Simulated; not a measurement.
## Magnetic state of 1 ML Fe on Au(001), 1 substrate layers from several starts

Does 1 ML Fe on Au(001), 1 substrate layers prefer parallel or opposed moments?

Method: PBE; plane-wave spin-polarised DFT, collinear, PAW, self-consistent single point; PAW set soft_1.

In doubt: warnings of the run leave room for a lower electronic state (steps 3, 4), so energies may not be the lowest and differences between runs may mislead.

**1. Starting point**

The cell holds 2 atoms: 1 Au and 1 Fe. Cell: a = 2.878 Å, b = 2.878 Å, c = 15.773 Å, α = 90.0°, β = 90.0°, γ = 90.0°. pseudomorphic film on the measured substrate lattice, hard-sphere layer spacings, unrelaxed, 14 A of vacuum. Vacuum lies along c.

**2. Start 1: ferro +**

The density is converged from the given moments; the state reached depends on that start.

All moments start parallel, the simplest order.

File input.yaml:

```yaml
crystal:
  lattice:
    - [2.877925, 0.0, 0.0]
    - [0.0, 2.877925, 0.0]
    - [0.0, 0.0, 15.772899]
  atoms:
    - { symbol: Au, position: [0.0, 0.0, 0.443799] }
    - { symbol: Fe, position: [0.5, 0.5, 0.556201], spin: 2.8 }
magnetization:
  spin_polarized: true
kpoints:
  mp_grid: { grid: [16, 16, 1] }
hamiltonian:
  xc: pbe
  pseudopotentials: { kind: paw, paw: { folder: soft_1 } }
scf:
  occupations: { method: fermi_dirac, width: 0.15 }
checkpoint:
  write: ground.run
  compress: false
  write_wavefunctions: false
  write_every: 100000
output:
  write_density: true
  write_potential: true
  elf: true
  volumetric_format: npy
```

Run with:

```console
$ dft run input.yaml --threads 4 --pin off --max-ram 8192MiB --backend cpu --events-out ev --progress --plain --runs-dir out
```

Numbers of over 12 decimals in the logs are rounded to 6 here.

The program printed:

```text
band count auto-derived: 24 (N_el = 35.0; filled up to band 18; 23 by the electrons, moments and atoms)
Engine: dft, aarch64-unknown-linux-gnu
Pseudopotentials: kind: paw
Pseudopotential: Au, paw, valence charge 19, recommended cutoff 420 eV (normal), soft_1/Au.paw
Pseudopotential: Fe, paw, valence charge 16, recommended cutoff 420 eV (normal), soft_1/Fe.paw
Functional definition: PBE
  parameter kappa = 0.804
  parameter beta = 0.066725
  exchange = pbe_x(kappa = kappa, mu = beta*pi^2/3)
  correlation = pbe_c(beta = beta)
Crystal: 2 atoms, lattice volume = 130.638 Å³
Basis set: ecut = 420 eV, 2537 PW (Γ)
Bands: 24, of which v1, the nominal top of the filled ones, is band 18 counted from 1 (17 counted from 0)
Symmetry: 8 space group operations
Space group: P4mm (ITA 99), of the structure as read, at distance tolerance 5.1e-5 Å
Magnetic group: BNS 99.163 (UNI 823), of the structure as read, at distance tolerance 5.1e-5 Å
k-points: 45 of 256
Non-local potential: Au, projectors of the file, l = 0: 3, l = 1: 2, l = 2: 2, l = 3: 1
Non-local potential: Fe, projectors of the file, l = 0: 3, l = 1: 2, l = 2: 3, l = 3: 1
PAW form: soft (Blöchl's): semilocal exchange-correlation on the pseudo side does not see the compensation charge
PAW one-centre angular grid: Au, 590 points (default); XC on 64 Gauss nodes
PAW one-centre angular grid: Fe, 590 points (default); XC on 64 Gauss nodes
Initial density: superposition of atomic densities (neutral atoms: chi_scale 0, normalization atom)
Starting moments: Σ|m| = 2.8 μB on 1 of 2 sites
Initial wavefunctions: pseudopotential atomic-orbital guess
Functional: x = pbe(κ = 0.804, μ = 0.219515), c = pbe(β = 0.066725)
SCF iter   1: F=—  HF=-17629.761544 eV  |F-HF|=—  |Δ(HF+E_count)|=         —  Δρ=3.19e-2 (↑3.19e-2 ↓2.60e-2)  dr2=5.80e0  dr2_m=4.25e-1  M=3.216 μB ∫|m|=3.277 μB  β_m=0.30  ethr=3.10e-3  ⟨swp⟩=6.8  Hψ=10508  notcnv=0
Mixer restart at iter 1: flushing history
preconditioner: auto → LDOS  [metal: Δε(μ)=0.028 eV  Ē_g=6.995 eV  σ=0.150 eV  W_gap=0.05  n_scr=14 (ndim 8)  ℏωp=14.2 eV  f_vac=0.651  D(μ)=2.85/eV (n_scr^D=8)]
spin=Collinear: LDOS preconditioning applied to the charge; magnetization (m = ρ↑ − ρ↓) channel mixes plain (no charge-response kernel on spin).
SCF iter   2: F=—  HF=-17629.594595 eV  |F-HF|=—  |Δ(HF+E_count)|=   1.67e-1  Δρ=2.19e-2 (↑2.19e-2 ↓1.67e-2)  dr2=1.80e0  dr2_m=2.78e-1  M=3.251 μB ∫|m|=3.328 μB  β_m=0.52  ethr=3.10e-3  ⟨swp⟩=2.3  Hψ=4072  notcnv=0
SCF iter   3: F=—  HF=-17629.812154 eV  |F-HF|=—  |Δ(HF+E_count)|=   2.18e-1  Δρ=5.59e-3 (↑3.58e-3 ↓5.59e-3)  dr2=3.52e-2  dr2_m=1.77e-2  M=3.264 μB ∫|m|=3.383 μB  β_m=0.62  ethr=3.10e-3  ⟨swp⟩=2.5  Hψ=3793  notcnv=0
SCF iter   4: F=—  HF=-17629.850173 eV  |F-HF|=—  |Δ(HF+E_count)|=   3.80e-2  Δρ=1.55e-3 (↑1.19e-3 ↓1.55e-3)  dr2=6.55e-3  dr2_m=3.45e-4  M=3.231 μB ∫|m|=3.366 μB  β_m=0.62  ethr=1.01e-4  ⟨swp⟩=2.1  Hψ=4343  notcnv=0
SCF iter   5: F=—  HF=-17629.855140 eV  |F-HF|=—  |Δ(HF+E_count)|=   4.97e-3  Δρ=7.88e-4 (↑7.88e-4 ↓7.34e-4)  dr2=1.58e-3  dr2_m=1.89e-4  M=3.232 μB ∫|m|=3.371 μB  β_m=0.73  ethr=1.87e-5  ⟨swp⟩=2.1  Hψ=3313  notcnv=0
SCF iter   6: F=—  HF=-17629.856424 eV  |F-HF|=—  |Δ(HF+E_count)|=   1.28e-3  Δρ=3.78e-4 (↑3.06e-4 ↓3.78e-4)  dr2=2.85e-4  dr2_m=4.90e-5  M=3.225 μB ∫|m|=3.368 μB  β_m=0.73  ethr=4.50e-6  ⟨swp⟩=2.0  Hψ=2975  notcnv=0
SCF iter   7: F=—  HF=-17629.856621 eV  |F-HF|=—  |Δ(HF+E_count)|=   1.97e-4  Δρ=9.39e-5 (↑6.31e-5 ↓9.39e-5)  dr2=2.85e-5  dr2_m=2.39e-6  M=3.224 μB ∫|m|=3.368 μB  β_m=0.79  ethr=8.14e-7  ⟨swp⟩=2.1  Hψ=3182  notcnv=0
SCF iter   8: F=—  HF=-17629.856630 eV  |F-HF|=—  |Δ(HF+E_count)|=   9.46e-6  Δρ=5.41e-5 (↑4.99e-5 ↓5.41e-5)  dr2=2.02e-5  dr2_m=3.10e-7  M=3.224 μB ∫|m|=3.368 μB  β_m=0.70  ethr=8.14e-8  ⟨swp⟩=2.9  Hψ=4541  notcnv=0
SCF iter   9: F=—  HF=-17629.856629 eV  |F-HF|=—  |Δ(HF+E_count)|=   1.21e-6  Δρ=1.75e-5 (↑1.27e-5 ↓1.75e-5)  dr2=8.90e-7  dr2_m=9.64e-8  M=3.225 μB ∫|m|=3.368 μB  β_m=0.85  ethr=5.76e-8  ⟨swp⟩=2.7  Hψ=3025  notcnv=0
SCF iter  10: F=—  HF=-17629.856630 eV  |F-HF|=—  |Δ(HF+E_count)|=   5.32e-7  Δρ=4.74e-6 (↑2.08e-6 ↓4.74e-6)  dr2=7.24e-8  dr2_m=5.62e-9  M=3.225 μB ∫|m|=3.368 μB  β_m=0.84  ethr=2.54e-9  ⟨swp⟩=2.1  Hψ=3172  notcnv=0
iter 11 met the thresholds in force, and the SCF goes on: an eigenvalue changes by 0.97 meV, over its tolerance of 0.50 meV (output.eigenvalues, Limitations)
SCF iter  11: F=-17629.856630 eV  HF=-17629.856630 eV  |F-HF|=2.27e-8  |Δ(HF+E_count)|=   1.15e-8  Δρ=2.23e-6 (↑2.23e-6 ↓2.03e-6)  dr2=2.42e-8  dr2_m=5.19e-10  M=3.225 μB ∫|m|=3.368 μB  β_m=0.75  ethr=2.07e-10  ⟨swp⟩=2.9  Hψ=7799  notcnv=0
SCF iter  12: F=-17629.856630 eV  HF=-17629.856630 eV  |F-HF|=1.53e-10  |Δ(HF+E_count)|=  8.37e-10  Δρ=4.17e-7 (↑3.70e-7 ↓4.17e-7)  dr2=8.43e-10  dr2_m=5.93e-11  M=3.225 μB ∫|m|=3.368 μB  ethr=6.92e-11  ⟨swp⟩=1.0  Hψ=5958  notcnv=0
SCF 1 converged in 12 iterations: F = -17629.856630 eV  dr2 = 8.43e-10
  greatest PAW one-centre occupation: 1.002 electrons in one spin orbital (limit 2), on the Fe atom at site 1 (counted from 0), in its partial waves of l = 1
WARN: The output density's exchange-correlation potential varies sharply where the density is thin. Do not read a vacuum level from v_tot or v_xc, or from such a field of the output density. On a cell that repeats whose density bears no net charge and no dipole along the vacuum's axis use v_es (v_loc + v_h of the components); under efield.dipole_correction with no amplitude use v_es + v_field, which holds any externa [...]
SCF converged after 12 iterations
an eigenvalue changed by more than its tolerance at an iteration that met the thresholds in force, so the SCF went on 1 time: the last check found none over its tolerance
Magnetization: 3.2251 μB (19.1126 up, 15.8874 down)
Absolute magnetization: 3.3687 μB (∫|ρ↑−ρ↓|, with the PAW one-centre terms)
Spin contamination: 0.1260 ħ² per cell (⟨S²⟩ above its minimum at these occupations)
Per-site moments (μB) at R_I (Å): [(0.072935, 1.113324), (3.109528, 1.113324)]
Free energy (F): -17629.856630 eV
Harris-Foulkes:  -17629.856630 eV  (|F-HF|=1.53e-10)
Internal energy: -17629.661152 eV  (E = F + TS)
E sigma→0 (E₀):  -17629.758891 eV
Entropy (-TS):   -0.195478 eV (-97.739 meV/atom)
Fermi energy:    0.903604 eV
--- Per-component energies (eV) ---
  E_band       = -1078.253383
  E_kinetic    = 900.513576
  E_local      = -26191.668740  (includes V_loc(G=0)·N_el)
  E_nonlocal   = 393.474440
  E_hartree    = 12471.688838
  E_xc         = -321.291158
  E_vxc        = -397.158646  (∫ρ·V_xc dr)
  E_paw        = -11116.835086  (= ΣΔE_a)
  E_vpaw       = -726.794461  (= ΣTr[D̂ρ^β])
  E_aug_tail   = 0.000582  (compensation charges beyond the density's cutoff)
  E_ewald      = 6234.456396
  E_smearing   = -0.195478  (= −TS)
  E_closure    = 0.000000  (closes the sum)
  Σ components = -17629.856630   (vs F -17629.856630, Δ=0.00e0)
--- Band table (eV; the first three rows and the last of 90) ---
  k-point 0 ↑: bands = [... 14 lower, -1.8700, -1.8455, -1.0883, -1.0883, -0.9777, -0.9510, 2.2812, 5.2538, ... 2 higher]
  k-point 1 ↑: bands = [... 14 lower, -1.9307, -1.8404, -1.1536, -1.0658, -0.9960, -0.8551, 2.4160, 5.3261, ... 2 higher]
  k-point 2 ↑: bands = [... 14 lower, -2.0411, -1.8224, -1.3082, -1.0505, -1.0117, -0.5958, 2.7810, 5.5414, ... 2 higher]
  k-point 44 ↓: bands = [... 14 lower, 0.8218, 0.8218, 1.8397, 2.2594, 4.0329, 4.0329, 6.5966, 8.8767, ... 2 higher]
```

The job ended after 13 s (4 threads of Arm Neoverse V1, shared host; peak memory 0.6 GiB).

Site moment by atom:

```csv
atom,site moment (μB)
Au1,0.07
Fe2,3.11
```

The run ends ferromagnetic, with moments up to 3.11 μB.

Spin density in the ca plane at fractional y = 0.000, with atoms of Au within 0.2 Å of it.

Ten even steps from '0' (-1.19 × 1e-2 e/Å³) to '9' (3.86 × 1e-2 e/Å³), each cell a mean:
```
22222222222222223578961000001122222222222222
22222222222222223464520010011222222222222222
22222222222222222332100110112222222222222222
22222222222222222221100110112222222222222222
22222222222222222322100110112222222222222222
22222222222222223343310110111222222222222222
22222222222222223576851000011222222222222222
22222222222222223479852000001122222222222222
```
Columns run along c (15.8 Å), rows up along a (2.9 Å). Atoms in or near the plane, at fractional coordinates: Au at (0.44, 0.00).

Valence density in the ca plane at fractional y = 0.000, with atoms of Au within 0.2 Å of it. It is the smooth field of the valence electrons, not physical close to the nuclei.

Values in units of 1e0 e/Å³, 5 rows by 16 columns, each cell a mean:
```
0.0 0.0 0.0 0.0 0.0 0.1 3.3 6.8 0.4 0.1 0.0 0.0 0.0 0.0 0.0 0.0
0.0 0.0 0.0 0.0 0.0 0.0 0.5 1.0 0.2 0.1 0.0 0.0 0.0 0.0 0.0 0.0
0.0 0.0 0.0 0.0 0.0 0.0 0.2 0.3 0.2 0.1 0.0 0.0 0.0 0.0 0.0 0.0
0.0 0.0 0.0 0.0 0.0 0.0 1.1 2.2 0.3 0.1 0.0 0.0 0.0 0.0 0.0 0.0
0.0 0.0 0.0 0.0 0.0 0.1 4.4 9.0 0.5 0.1 0.0 0.0 0.0 0.0 0.0 0.0
```
Columns run along c (15.8 Å), rows up along a (2.9 Å). Atoms in or near the plane, at fractional coordinates: Au at (0.44, 0.00).

ELF in the ca plane at fractional y = 0.000, with atoms of Au within 0.2 Å of it. It is the smooth field of the valence electrons, not physical close to the nuclei.

Ten even steps from '0' (0.00) to '9' (0.78), each cell a mean:
```
00000000000000124568764333443210000000000000
00000000000000123456654333443210000000000000
00000000000000112334433334444210000000000000
00000000000000012233333334444210000000000000
00000000000000012333333334444210000000000000
00000000000000123345543333443210000000000000
00000000000000123567654333443210000000000000
00000000000000134579864333443210000000000000
```
Columns run along c (15.8 Å), rows up along a (2.9 Å). Atoms in or near the plane, at fractional coordinates: Au at (0.44, 0.00).

**3. Run 2 (antiferro q=(1/2,1/2,0) +−)**

Wavevectors q are in fractions of the reciprocal vectors of the first cell as typed.

Now an order with opposed moments, at the same cutoff and smearing.

The cell is doubled to 4 atoms to hold this order.

input.yaml, the sections that differ from step 2:

```yaml
crystal:
  lattice:
    - [5.75585, 0.0, 0.0]
    - [2.877925, 2.877925, 0.0]
    - [0.0, 0.0, 15.772899]
  atoms:
    - { symbol: Au, position: [0.0, 0.0, 0.443799] }
    - { symbol: Au, position: [0.5, 0.0, 0.443799] }
    - { symbol: Fe, position: [0.0, 0.5, 0.556201], spin: 2.8 }
    - { symbol: Fe, position: [0.5, 0.5, 0.556201], spin: -2.8 }
kpoints:
  mp_grid: { grid: [8, 16, 1] }
# magnetization, hamiltonian, scf, checkpoint: as in step 2
# output: removed
```

The program printed:

```text
[...]
Crystal: 4 atoms, lattice volume = 261.277 Å³
Basis set: ecut = 420 eV, 5093 PW (Γ)
Bands: 48, of which v1, the nominal top of the filled ones, is band 35 counted from 1 (34 counted from 0)
Symmetry: 8 space group operations
[...]
k-points: 25 of 128
[...]
Starting moments: Σ|m| = 5.6 μB on 2 of 4 sites
Starting magnetic order: antiferromagnet; a translation exchanges its spin sublattices: spin-degenerate at every k-point
[...]
SCF iter   1: F=—  HF=-35259.268995 eV  |F-HF|=—  |Δ(HF+E_count)|=         —  Δρ=2.70e-2 (↑2.70e-2 ↓2.70e-2)  dr2=1.09e1  dr2_m=6.10e-1  M=0.000 μB ∫|m|=6.485 μB  β_m=0.30  ethr=3.10e-3  ⟨swp⟩=8.2  Hψ=5453  notcnv=0  defer=21
[...]
SCF iter  13: F=-35259.415786 eV  HF=-35259.415786 eV  |F-HF|=2.41e-8  |Δ(HF+E_count)|=   3.76e-8  Δρ=1.53e-6 (↑1.53e-6 ↓1.53e-6)  dr2=2.59e-8  dr2_m=4.10e-10  M=0.000 μB ∫|m|=6.827 μB  ethr=1.09e-10  ⟨swp⟩=1.2  Hψ=3248  notcnv=0
SCF 1 converged in 13 iterations: F = -35259.415786 eV  dr2 = 2.59e-8
[...]
WARN: an SCF from ferromagnetic starting moments (0.00, 0.00, -3.09, -3.09 Bohr magnetons, atom by atom) was not made, by what the run has read of turns of its moments that order reads lower: the deck asks for what bars it, or types moments that do (magnetization.spin_polarized, in the input reference, names some of the keys), or the run goes by scf.lower_state_search: light, the default, which as a rule tries one only behind a close that has lost an order of both signs, or on which an open d or half-filled 4f shell of a PAW file has lost a moment that was set nearer to Hund's than to what is left; [rest of the remark cut]
SCF converged after 13 iterations
Magnetization: 0.0000 μB (35.0000 up, 35.0000 down)
Absolute magnetization: 6.8357 μB (∫|ρ↑−ρ↓|, with the PAW one-centre terms)
[...]
Per-site moments (μB) at R_I (Å): [(2.4252573680545905e-16, 1.113324), (-2.738808186351145e-16, 1.113324), (3.127222, 1.113324), (-3.127222, 1.113324)]
Free energy (F): -35259.415786 eV
[...]
Internal energy: -35258.884555 eV  (E = F + TS)
E sigma→0 (E₀):  -35259.150170 eV
Entropy (-TS):   -0.531232 eV (-132.808 meV/atom)
Fermi energy:    0.885565 eV
[...]
```

It took 13 s on 4 threads; peak memory 0.8 GiB; 51 s of CPU time.

Site moment by atom:

```csv
atom,site moment (μB)
Au1,0.00
Au2,0.00
Fe3,3.13
Fe4,-3.13
```

The run ends antiferromagnetic, with moments up to 3.13 μB, 74.4 meV an atom above the first run in free energy.

**4. Order 3, typed as antiferro q=(0,1/2,0) +−**

A self-consistent run from these starting moments shows which magnetic state they lead to.

This order needs a doubled cell of 4 atoms.

This run holds the same structure in another cell (a 5.756 → 2.878 Å, b 4.070 → 5.756 Å, γ 45.0 → 90.0°).

input.yaml, the sections that differ from step 3:

```yaml
crystal:
  lattice:
    - [2.877925, 0.0, 0.0]
    - [0.0, 5.75585, 0.0]
    - [0.0, 0.0, 15.772899]
  atoms:
    - { symbol: Au, position: [0.0, 0.0, 0.443799] }
    - { symbol: Au, position: [0.0, 0.5, 0.443799] }
    - { symbol: Fe, position: [0.5, 0.25, 0.556201], spin: 2.8 }
    - { symbol: Fe, position: [0.5, 0.75, 0.556201], spin: -2.8 }
kpoints:
  mp_grid: { grid: [16, 8, 1] }
# magnetization, hamiltonian, scf, checkpoint: as in step 3
```

The program printed:

```text
[...]
Crystal: 4 atoms, lattice volume = 261.277 Å³
Basis set: ecut = 420 eV, 5115 PW (Γ)
Bands: 48, of which v1, the nominal top of the filled ones, is band 35 counted from 1 (34 counted from 0)
Symmetry: 4 space group operations
[...]
k-points: 45 of 128
[...]
Starting moments: Σ|m| = 5.6 μB on 2 of 4 sites
[...]
Absolute magnetization: 6.8082 μB (∫|ρ↑−ρ↓|, with the PAW one-centre terms)
[...]
Per-site moments (μB) at R_I (Å): [(-2.050368980282142e-16, 1.113324), (1.7840111320374528e-16, 1.113324), (3.116808, 1.113324), (-3.116808, 1.113324)]
Free energy (F): -35259.483267 eV
[...]
Internal energy: -35258.983315 eV  (E = F + TS)
E sigma→0 (E₀):  -35259.233291 eV
Entropy (-TS):   -0.499953 eV (-124.988 meV/atom)
Fermi energy:    0.936076 eV
[...]
[key lines of the parts left out:]
SCF converged after 14 iterations
Magnetization: 0.0000 μB (35.0000 up, 35.0000 down)
```

Wall time 22 s (4 threads); peak memory 0.98 GiB.

Site moment by atom:

```csv
atom,site moment (μB)
Au1,0.00
Au2,0.00
Fe3,3.12
Fe4,-3.12
```

The run ends antiferromagnetic, with moments up to 3.12 μB, 57.5 meV an atom above the first run in free energy.

**5. Energies of the orders**

Lowest of the starts tried; no proof of the ground state. Ranking, by row:

```csv
typed order,final state,order kept,energy over the lowest (meV an atom),energy (meV a magnetic atom),largest moment (μB),net moment (μB a cell),atoms
ferro +,ferromagnetic,yes,0,0,3.11,3.225,2
"antiferro q=(0,1/2,0) +-",antiferromagnetic,yes,57.5,115,3.117,0,4
"antiferro q=(1/2,1/2,0) +-",antiferromagnetic,yes,74.37,148.7,3.127,0,4
```

**6. Do the couplings give these energies?**

Couplings from a run on the lowest state (constrained moments), the nearest shells, then any above a tenth of the largest J:

```csv
pair,distance (Å),mean J (meV),range within the shell (meV)
Fe–Fe,2.88,15.9,0
Fe–Fe,4.07,4.22,0
```

With E = −Σ J e·e over ordered pairs, summed pair by pair out to 5.76 Å, the orders cost (meV a magnetic atom):

```csv
typed order,self-consistent,from the couplings
ferro +,0.0,0.0
"antiferro q=(0,1/2,0) +-",115.0,97.6
"antiferro q=(1/2,1/2,0) +-",148.7,127.6
```

**7. Outcome**

| Property | Result |
| --- | --- |
| lowest state found | ferromagnetic (typed ferro +) |
| largest site moment in that state | 3.11 μB |
| net moment a cell in that state | 3.23 μB |
| next state | antiferromagnetic, 115 meV a magnetic atom higher |

What this shows: Of the runs that finished, the ferromagnetic state from the start «ferro +» lies lowest, with moments up to 3.11 μB, 115 meV a magnetic atom below the next, an antiferromagnetic state. The moments on Fe change by no more than 1 % between the orders, so they keep their size. The couplings rank the orders as the self-consistent runs do; the largest miss is 21.1 meV, on an order at 149 meV. These are free energies at a smearing of 0.15 eV; extrapolated to zero width the step to the next state is 142 meV a magnetic atom.

Caveats: Only free energies at a smearing of 0.15 eV are compared; with states at the Fermi level the differences shift at zero width. Only 3 distinct end states were reached, which is no proof of the ground state: further patterns and wavevectors are not in the ranking.

[Logs and program files are shortened in this print: banners, set-up blocks, solver, clock and traceback lines can be left out without a mark of their own.]

[Logs are printed without paths, hosts, clocks, repeated set-up lines and the standing remarks that a program may print on its own settings, such as how far it seeks lower states.]

[Hosts, paths, dates, database ids (printed as entryN), source tags and the programs' standing remarks are cut or masked in the printed files.]

[Where a cell is said to come from a database of computed structures, the database is the Materials Project.]
